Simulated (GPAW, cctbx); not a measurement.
# How far are the atoms of AlN with Mg on a Al site from free atoms?

Question: by how much does bonding change the X-ray structure factors of AlN with Mg on a Al site, and what does a routine refinement make of it?

The cell is our own: AlN with Mg on a Al site, neutral, in a cell of 16 atoms, repeated periodically, so this is a dense ordered array of defects; cell and atoms are relaxed. All numbers below are calculated.

### 1. Relax the structure

The density hangs on the geometry, so cell and atoms are relaxed first, with the symmetry held. The cutoff is set higher than for the density because stress converges slowly with plane waves.

Settings: GPAW 26.7.0, PBE, 900 eV, 3×3×3 k-points, Fermi–Dirac width 0.1 eV, spin-polarised, BFGS to 0.04 eV/Å.

```console
$ OMP_NUM_THREADS=1 mpirun -n 8 gpaw python run.py > gpaw.log
```

```text
BFGS:    0     -112.730869        2.422477
BFGS:    1     -113.013127        1.528338
BFGS:    2     -113.233788        0.415101
BFGS:    3     -113.247192        0.397352
...
BFGS:    7     -113.341106        0.243820
BFGS:    8     -113.348825        0.115375
BFGS:    9     -113.350128        0.031229
cell  6.3010 6.3010 6.3010  60.00 60.00 60.00
volume 176.892 A^3, largest force 0.031 eV/A, largest stress 0.07 GPa
```

After 9 steps the volume has changed by +3.8 % and the energy by -0.619 eV; the largest stress left is 0.07 GPa. It took 4.5 min on 8 cores of Arm Neoverse V2 (shared host), peak memory 4.5 GiB.

Shortest distances after relaxation: Al–N 1.898 Å, Mg–N 2.035 Å, N–N 2.978 Å, Al–Al 3.147 Å.

Relaxed structure: F-43m (no. 216), a = 8.9109 Å, b = 8.9109 Å, c = 8.9109 Å, α = 90.00°, β = 90.00°, γ = 90.00°.

| atom | mult. | x | y | z |
| --- | --- | --- | --- | --- |
| Al1 | 24 | 1/4 | 1/4 | 0.5002 |
| Al2 | 4 | 1/2 | 0 | 0 |
| Mg1 | 4 | 0 | 0 | 0 |
| N1 | 16 | 0.1318 | 0.8682 | 0.8682 |
| N2 | 16 | 0.1251 | 0.1251 | 0.6251 |

### 2. Density and charge transfer

X-rays see the whole electron density, so the PAW density is rebuilt with its core regions. Subtracting spherical free atoms from the same code cancels the cores and leaves the deformation density Δρ, the part due to bonding.

Settings: PBE, 550 eV, 4×4×4 k-points, Fermi–Dirac width 0.1 eV, spin-polarised; supercell of 16 atoms.

```console
$ OMP_NUM_THREADS=1 mpirun -n 8 gpaw python run.py > gpaw.log
```

```text
|iter:   1|       0s | -124.415139 | +0.12 |       |  +0.7808|
|iter:   2|       2s | -120.867089 | -1.15 | -0.61 |  +0.7550|
|iter:   3|       3s | -110.458936 | +0.07 | -0.65 |  +0.5032|
...
|iter:  18|      27s | -110.632683c| -6.54 | -4.44c|  +0.8018|
|iter:  19|      28s | -110.632590c| -7.24 | -4.85c|  +0.7992|
|iter:  20|      29s | -110.632626c| -7.79c| -5.40c|  +0.8002|
```

```text
grid (70, 70, 70)  electrons 159.000  moved by bonding 5.006 e
deformation density beyond 0.5 A of the nuclei: max 0.286, min -0.113 e/A^3
```

Deformation density in a plane through the shortest contact of the Mg atom at the origin, in 0.01 e/Å³ (clipped at ±99); x from -1.6 to 3.6 Å, y from 2.4 down to -2.4 Å:

```text
  6   9   6  11  12   7  -1  -4  -4  -4  -4  -5  -7  -7  -6  -4
 17  25   .   .  12   6   0  -3  -4  -4  -4  -4  -5  -5  -5  -6
 15  21   .   .  12   7  -1  -3  -4  -4  -4  -4  -5  -5  -5  -6
  2  10  11  13  12   3  -2  -4  -3  -2  -1  -1  -2  -4  -5  -5
 -3   0   3   3   1  -3  -5  -3   1   5   7   9   7   0  -3  -4
 -5  -5  -5  -3   .   .  -3   0   9  10   .  15   8   3  -3  -4
 -5  -6  -7  -1   .   .  -2   2  13  17   .   .   4   2  -2  -4
 -5  -5  -6  -5   .   .  -3   0  10  13   .  24  12   4  -3  -4
 -4  -4  -4  -5  -6  -7  -7  -3   2  10  18  22  13   0  -4  -2
 -4  -4  -4  -4  -5  -6  -6  -5  -3  -2   1   2  -1  -6  -3   7
 -4  -4  -4  -4  -4  -5  -5  -5  -6  -9 -10   .   .   .   3  20
 -4  -4  -4  -4  -4  -5  -5  -5  -6  -9 -10   .   .   .   2  19
 -4  -3  -2  -1  -1  -3  -5  -5  -5  -6  -8  -8  -8 -10  -4   6
```

Atoms in or within 0.15 Å of the plane: Al (2.6, -1.8), Mg (0.0, 0.0), N (-0.7, 1.9), N (2.0, 0.0) Å. Dots mark points within about 0.45 Å of a nucleus; large values next to them are atomic features.

Along the shortest contact from the Mg atom at the map's origin, Mg–N at 2.03 Å, Δρ is +0.08 e/Å³ at the midpoint; the highest value on the line, +0.16, lies at the edge of the range, 0.5 Å from N, and is an atomic rather than a bond feature: a modest build-up. At the midpoints of other shortest contacts it is +0.17 (Al–N, 1.90 Å), -0.04 (N–N, 2.98 Å), +0.03 (Al–Al, 3.15 Å) and +0.02 (Al–Mg, 3.15 Å) e/Å³. Point values carry grid noise of about 0.01 e/Å³. The cell's moment is 0.80 μB; the largest inside an atomic sphere is 0.07 μB. The run needed 20 iterations, 42 s.

Voronoi charges that stand out: Mg8 +0.411, Al7 +0.478, N13 -0.439, N9 -0.440, N10 -0.440, N11 -0.440 e; medians by element: Al +0.449, Mg +0.411, N -0.448 e.

### 3. From the density to structure factors

The Fourier components of Δρ, added to those of the free atoms, give the static X-ray structure factors; the Mott–Bethe relation turns them into the Fourier components V of the potential that fast electrons feel.

```text
static structure factors of the conventional cell: F in electrons, V (Mott-Bethe) in volts
   h  k  l      d  |F| table  |F| free   |F| DFT   change   |V| free  |V| DFT  change %
   1  1  1  5.1447     8.524     8.444     8.835    0.391     0.281    0.226    -19.4
   0  2  0  4.4554    11.190    11.107    11.765    0.658     0.341    0.256    -24.8
   0  2  2  3.1505     1.491     1.531     1.448   -0.083     0.106    0.111      5.1
   1  3  1  2.6867     3.026     3.069     3.158    0.089     0.120    0.119     -1.2
   2  2  2  2.5724   329.282   329.200   335.680    6.480     5.987    5.686     -5.0
   0  4  0  2.2277   147.171   147.434   138.795   -8.639     1.357    1.635     20.5
   1  3  3  2.0443     5.164     5.119     5.608    0.489     0.102    0.089    -13.2
   0  4  2  1.9925     3.683     3.615     3.981    0.366     0.051    0.042    -18.3
   2  4  2  1.8189     9.869     9.875    10.324    0.449     0.215    0.205     -4.4
   3  3  3  1.7149    11.810    11.842    12.139    0.297     0.252    0.247     -2.1
   1  5  1  1.7149     7.215     7.192     7.446    0.254     0.144    0.139     -3.2
   0  4  4  1.5752   339.755   339.149   339.954    0.805     4.719    4.706     -0.3
   1  5  3  1.5062     4.922     4.951     4.881   -0.070     0.094    0.095      1.1
   2  4  4  1.4852     5.942     5.971     5.882   -0.089     0.113    0.115      1.6
```

The largest X-ray change is -8.64 e on 040, 5.9 % of |F|. For electrons V goes as (Z − F)/g², so a change of F counts against Z − F, which is small at low angle and wherever the atoms' terms cancel: |V| of 020 moves by -24.8 % (0.34 to 0.26 V) against +5.9 % in |F|. The tabulated Hartree–Fock atoms differ from the free DFT atoms by up to 0.61 e, so the choice of reference atom matters too.

The weak rows with an odd index exist only through the defect array; among them the largest relative change is on 133, which goes from 5.12 to 5.61 e (+9.6 %).

### 4. What a spherical-atom refinement makes of it

Routine crystallography fits spherical atoms. To see the bias, intensities are simulated from tabulated atoms plus the DFT change ΔF, so that bonding alone can misfit (11574 reflections of the full sphere, merged to the counts below, to 0.4 Å, 0.5 % proportional noise plus counting noise, assumed isotropic U as listed, Δρ smeared by the mean U) and refined with cctbx over different ranges.

| range | data | R1 | GooF | U Al1 (true 0.0052) | U Al2 (true 0.0052) | U Mg1 (true 0.0053) | U N1 (true 0.0061) | largest shift (Å) | Δρ max, min (e/Å³) |
| --- | --- | --- | --- | --- | --- | --- | --- | --- | --- |
| all data | 631 | 0.0119 | 1.73 | 0.0052 | 0.0052 | 0.0053 | 0.0062 | 0.0002 | 0.18, -0.16 |
| low resolution, d > 0.84 | 89 | 0.0128 | 4.04 | 0.0051 | 0.0050 | 0.0052 | 0.0060 | 0.0002 | 0.12, -0.14 |
| high order, d < 0.75 | 511 | 0.0118 | 0.99 | 0.0052 | 0.0052 | 0.0053 | 0.0062 | 0.0002 | 0.08, -0.10 |
| occupancies free, d > 0.7 | 137 | 0.0117 | 2.54 | 0.0050 | 0.0050 | 0.0054 | 0.0076 | 0.0006 | 0.10, -0.09 |

With all data GooF is 1.73, so the misfit of spherical atoms stands above the noise; the top residual peak lies 0.59 Å from N and 1.34 Å from Al. No U is off by more than 3 s.u. at low resolution. With Al1 held at 1 and the scale free, the other occupancies refine to Al2 0.999(0.006), Mg1 1.004(0.006), N1 1.043(0.014) and N2 1.056(0.014), on sites that are all full: they absorb part of the misfit, and only ratios to the fixed site mean anything.

### 5. Answer

Bonding moves 5.01 e in the primitive cell of AlN with Mg on a Al site and changes the structure factors of the conventional cell in the table above by at most 8.64 e (040, 5.9 %), and among reflections above 2 % of the strongest by up to 5.9 % (020). The bond at the defect, Mg–N, has Δρ = +0.08 e/Å³ at its midpoint. With all data GooF is 1.73, so the misfit of spherical atoms stands above the noise. Limits: static density, frozen cores, no spin–orbit coupling; a small neutral cell, so defects interact; a ferromagnetic start is the only order tried, and the real ground state may be antiferromagnetic or insulating.

[Outputs are excerpts: Python notices, other lines and further rows are left out; steps that failed or that the build refused (PBEsol, TPSS) are not shown.]

[Logs are printed without paths, hosts, clocks, repeated set-up lines and the standing remarks that a program may print on its own settings, such as how far it seeks lower states.]
